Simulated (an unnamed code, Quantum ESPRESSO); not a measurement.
# The work function of Cu(100), 5 layers, one monolayer of P on bridge sites, level by level, part 4 of 7

How much energy does it take to lift an electron out of Cu(100), 5 layers, one monolayer of P on bridge sites, and how far do the settings matter?

Quantum ESPRESSO 7.5; plane-wave DFT, PBE, GBRV ultrasoft pseudopotentials; geometry and cross-check by the unnamed code with PAW datasets.

So far. Step 8 (Ground state: open boundaries by the effective …): The upper level is 4.747 eV against 4.763 eV from the periodic run.

### 9. Self-consistent run: PW91, GBRV ultrasoft

The geometry stays; functional or pseudopotentials change.

Level of this step: plane-wave DFT, PW91, GBRV ultrasoft pseudopotentials made under PBE (Quantum ESPRESSO 7.5). input_dft overrides the functional of the files.

gbrv-pw91.in reads:

```
&control
  prefix = 'gbrv-pw91'
  outdir = './out'
  pseudo_dir = './pseudo'
  calculation = 'scf'
  tprnfor = .true.
/
&system
  ibrav = 0
  nat = 6
  ntyp = 2
  ecutwfc = 40
  ecutrho = 200
  input_dft = 'pw91'
  occupations = 'smearing'
  smearing = 'mv'
  degauss = 0.02
  assume_isolated = 'esm'
  esm_bc = 'bc1'
/
&electrons
  conv_thr = 1e-07
  mixing_beta = 0.4
  electron_maxstep = 120
  mixing_mode = 'local-TF'
/
ATOMIC_SPECIES
  Cu  63.5460  cu_pbe_v1.2.uspp.F.UPF
  P   30.9738  p_pbe_v1.5.uspp.F.UPF
CELL_PARAMETERS angstrom
  2.55265548010000 0.00000000000000 0.00000000000000
  0.00000000000000 2.55265548010000 0.00000000000000
  0.00000000000000 0.00000000000000 26.22000000000000
ATOMIC_POSITIONS crystal
  Cu  0.000000000000 0.000000000000 -0.177398544152
  Cu  0.500000000000 0.500000000000 -0.108557964452
  Cu  0.000000000000 0.000000000000 -0.039717384752
  Cu  0.500000000000 0.500000000000 0.030043353638
  Cu  0.000000000000 0.000000000000 0.100650373763
  P   0.500000000000 0.000000000000 0.177398544152
K_POINTS automatic
  10 10 1 0 0 0
```

The run is started by

```sh
$ OMP_NUM_THREADS=1 mpirun -n 4 pw.x -nk 4 -in gbrv-pw91.in > gbrv-pw91.out
```

Output:

```text
[banner, memory and clock lines left out]
Program PWSCF v.7.5 starts
[citation notice left out]

[...]
Message from routine setup:
[...]
bravais-lattice index     =            0
     lattice parameter (alat)  =       4.8238  a.u.
     unit-cell volume          =    1152.9586 (a.u.)^3
     number of atoms/cell      =            6
     number of atomic types    =            2
     number of electrons       =       100.00
     number of Kohn-Sham states=           60
     kinetic-energy cutoff     =      40.0000  Ry
     charge density cutoff     =     200.0000  Ry
     scf convergence threshold =      1.0E-07
     mixing beta               =       0.4000
     number of iterations used =            8  local-TF  mixing
     Exchange-correlation= PW91
                           (   1   4   2   2   0   0   0)

     Effective Screening Medium Method
     Boundary Conditions: Vacuum-Slab-Vacuum
     total charge in unit cell        =   0.0000
     grid points for fit at edges     =        4

[...]
PseudoPot. # 1 for Cu read from file:
     ./pseudo/cu_pbe_v1.2.uspp.F.UPF
     Pseudo is Ultrasoft + core correction, Zval = 19.0
     Generated by new atomic code, or converted to UPF format
     Using radial grid of  867 points,  6 beta functions with:
                l(1) =   0
                l(2) =   0
                l(3) =   1
                l(4) =   1
                l(5) =   2
                l(6) =   2
     Q(r) pseudized with  8 coefficients,  rinner =    1.150   1.150   1.150
                                                       1.150   1.150

     PseudoPot. # 2 for P  read from file:
     ./pseudo/p_pbe_v1.5.uspp.F.UPF
     Pseudo is Ultrasoft + core correction, Zval =  5.0
     Generated by new atomic code, or converted to UPF format
     Using radial grid of  903 points,  6 beta functions with:
                l(1) =   0
                l(2) =   0
                l(3) =   1
                l(4) =   1
                l(5) =   2
                l(6) =   2
     Q(r) pseudized with  8 coefficients,  rinner =    1.300   1.300   1.300
                                                       1.300   1.300

     atomic species   valence    mass     pseudopotential
     Cu               19.00    63.54600     Cu( 1.00)
     P                 5.00    30.97380     P ( 1.00)

      4 Sym. Ops. (no inversion) found

[...]
number of k points=    36  Marzari-Vanderbilt smearing, width (Ry)=  0.0200
[...]
Dense  grid:    55099 G-vectors     FFT dimensions: (  24,  24, 225)

     Smooth grid:    39483 G-vectors     FFT dimensions: (  20,  20, 200)

     Initial potential from superposition of free atoms

     starting charge      94.9998, renormalised to     100.0000

     negative rho (up, down):  1.440E-04 0.000E+00
     Starting wfcs are   69 randomized atomic wfcs

     Self-consistent Calculation

     iteration #  1     ecut=    40.00 Ry     beta= 0.40
     Davidson diagonalization with overlap
     c_bands:  1 eigenvalues not converged
     c_bands:  5 eigenvalues not converged
     c_bands:  3 eigenvalues not converged
     c_bands:  2 eigenvalues not converged
     ethr =  1.00E-02,  avg # of iterations = 25.9

     negative rho (up, down):  2.156E-01 0.000E+00

     total energy              =   -1964.81982213 Ry
     estimated scf accuracy    <    1377.28341854 Ry

     iteration #  2     ecut=    40.00 Ry     beta= 0.40
[...]
c_bands:  2 eigenvalues not converged
     c_bands:  1 eigenvalues not converged
     c_bands:  3 eigenvalues not converged
     c_bands:  1 eigenvalues not converged
     c_bands:  1 eigenvalues not converged
     c_bands:  4 eigenvalues not converged
     c_bands:  1 eigenvalues not converged
     c_bands:  1 eigenvalues not converged
[...]
negative rho (up, down):  2.253E-01 0.000E+00

[...]
total energy              =   -1927.71747169 Ry
     estimated scf accuracy    <    1743.05342951 Ry

     iteration #  3     ecut=    40.00 Ry     beta= 0.40
[...]
c_bands:  4 eigenvalues not converged
     c_bands:  4 eigenvalues not converged
     c_bands:  2 eigenvalues not converged
     c_bands:  2 eigenvalues not converged
     c_bands:  5 eigenvalues not converged
[...]
negative rho (up, down):  3.661E-01 0.000E+00

[...]
total energy              =   -2013.70433286 Ry
     estimated scf accuracy    <     945.54000015 Ry

     iteration #  4     ecut=    40.00 Ry     beta= 0.40
[...]
negative rho (up, down):  2.622E-01 0.000E+00

[...]
total energy              =   -2037.85286408 Ry
     estimated scf accuracy    <     112.58801533 Ry

     iteration #  5     ecut=    40.00 Ry     beta= 0.40
[...]
negative rho (up, down):  2.266E-01 0.000E+00

[...]
total energy              =   -2040.47363770 Ry
     estimated scf accuracy    <     135.06929471 Ry

     iteration #  6     ecut=    40.00 Ry     beta= 0.40
[...]
negative rho (up, down):  3.059E-01 0.000E+00

[...]
total energy              =   -2052.46098254 Ry
     estimated scf accuracy    <     855.64261983 Ry

[...]
iteration # 58     ecut=    40.00 Ry     beta= 0.40
[...]
negative rho (up, down):  1.242E-04 0.000E+00

[...]
total energy              =   -2035.24683113 Ry
     estimated scf accuracy    <       0.00000011 Ry

     iteration # 59     ecut=    40.00 Ry     beta= 0.40
[...]
negative rho (up, down):  1.250E-04 0.000E+00

[...]
total energy              =   -2035.24678415 Ry
     estimated scf accuracy    <       0.00000019 Ry

     iteration # 60     ecut=    40.00 Ry     beta= 0.40
[...]
negative rho (up, down):  1.194E-04 0.000E+00

[...]
total energy              =   -2035.24674421 Ry
     estimated scf accuracy    <       0.00000010 Ry

     iteration # 61     ecut=    40.00 Ry     beta= 0.40
[...]
negative rho (up, down):  1.299E-04 0.000E+00

[...]
End of self-consistent calculation

          k = 0.0000 0.0000 0.0000 (  4879 PWs)   bands (ev):

  -117.5550-117.2365-117.2053-117.1950-116.7795 -75.0095 -74.9301 -74.8406
   -74.6457 -74.6112 -74.6016 -74.6015 -74.5697 -74.5646 -74.5640 -74.5496
   -74.5459 -74.1641 -74.1634 -74.1538 -18.7410 -13.6685 -12.6232 -11.2475
   -10.0083  -9.4925  -9.0584  -8.8974  -8.7083  -8.3979  -7.9980  -7.7332
    -7.7057  -7.6343  -7.4666  -7.4208  -7.2565  -7.1130  -7.0189  -6.9885
    -6.9176  -6.9019  -6.7733  -6.5810  -6.5242  -6.5119  -6.3882  -6.1788
    -6.1772  -6.1429  -6.0713  -4.0341  -1.2589  -0.3588   0.3277   0.5291
     0.5789   0.8044   2.0531   2.9174

          k = 0.0000 0.1000 0.0000 (  4869 PWs)   bands (ev):

  -117.5546-117.2360-117.2047-117.1948-116.7791 -75.0090 -74.9297 -74.8462
   -74.6443 -74.6142 -74.6047 -74.6009 -74.5770 -74.5639 -74.5621 -74.5545
   -74.5460 -74.1689 -74.1637 -74.1533 -18.5379 -13.4293 -12.3980 -11.0469
    -9.8481  -9.3620  -8.9850  -8.8156  -8.6394  -8.3655  -7.9833  -7.7422
    -7.6819  -7.6311  -7.5129  -7.4636  -7.4545  -7.1063  -7.0926  -6.9599
    -6.9573  -6.8700  -6.7654  -6.7180  -6.6968  -6.4815  -6.4203  -6.4036
    -6.2226  -6.1402  -5.4962  -3.5647  -1.6802  -0.9251  -0.1296   0.5745
     0.6792   1.0233   2.2892   3.1087

[...]
the Fermi energy is    -4.6876 ev

!    total energy              =   -2035.24673356 Ry
     estimated scf accuracy    <       0.00000001 Ry
     smearing contrib. (-TS)   =      -0.00060857 Ry
     internal energy E=F+TS    =   -2035.24612499 Ry

     The total energy is F=E-TS. E is the sum of the following terms:
     one-electron contribution =   31709.85674951 Ry
     hartree contribution      =  -15869.16018568 Ry
     xc contribution           =    -200.80314391 Ry
     ewald contribution        =  -17675.13954491 Ry

     convergence has been achieved in  61 iterations

     negative rho (up, down):  1.299E-04 0.000E+00

     Forces acting on atoms (cartesian axes, Ry/au):

     atom    1 type  1   force =     0.00000000    0.00000000    0.00488503
     atom    2 type  1   force =     0.00000000    0.00000000   -0.00831950
     atom    3 type  1   force =     0.00000000    0.00000000    0.00439746
     atom    4 type  1   force =     0.00000000    0.00000000    0.00034365
     atom    5 type  1   force =     0.00000000    0.00000000    0.00002925
     atom    6 type  2   force =     0.00000000    0.00000000    0.00072726

     Total force =     0.010633     Total SCF correction =     0.001661
     SCF correction compared to forces is large: reduce conv_thr to get better values

[...]
```

Read from the output:

| Item | Value |
| --- | --- |
| free energy | -27690.9425 eV |
| Fermi energy | -4.688 eV |
| vacuum line at the lower end of the cell, over the Fermi level | 4.592 eV |
| vacuum line at the upper end of the cell, over the Fermi level | 4.784 eV |

The potential energy, planar mean oscillates, so the rows of the table below give means over windows of 1.86 Å about each position, cut where the curve ends. Its maxima inside the range that stand out by 2 % of the span (Å: eV): -3.7: -1.54, -2.0: -1.65, -0.1: -1.37, 1.8: -1.30, 3.6: -0.898. Its minima: -4.7: -20.3, -2.8: -20.4, -1.1: -20.5, 0.8: -20.4, 2.7: -20.6, 4.7: -20.3.

Electrostatic potential energy of an electron; zero at the Fermi level. Potential energy, planar mean against z; means over each step:

z (Å), potential energy, planar mean (eV) and a bar from the least value:
```
   -12.12        4.6 ##############################
   -10.26        4.6 ##############################
    -8.40        4.6 ##############################
    -6.54        3.9 ############################
    -4.68       -9.2 ###
    -2.82       -9.8 ##
    -0.96       -9.7 ##
     0.90       -9.6 ##
     2.76       -9.7 ##
     4.62      -10.6 
     6.48        3.9 ############################
     8.34        4.8 ##############################
    10.20        4.8 ##############################
    12.06        4.8 ##############################
```

The upper face goes from 4.747 eV (PBE, GBRV) to 4.784 eV, a change of +0.037 eV.

(Part 4 of 7 ends here.)

[Logs are printed without paths, hosts, clocks, repeated set-up lines and the standing remarks that a program may print on its own settings, such as how far it seeks lower states.]

[Hosts, paths, dates, database ids (printed as entryN), source tags and the programs' standing remarks are cut or masked in the printed files.]

[Maps of the electrostatic potential energy from the unnamed code leave out the sawtooth potential of an applied field or a dipole correction, so their vacuum need not be flat; planar profiles and work functions include it.]
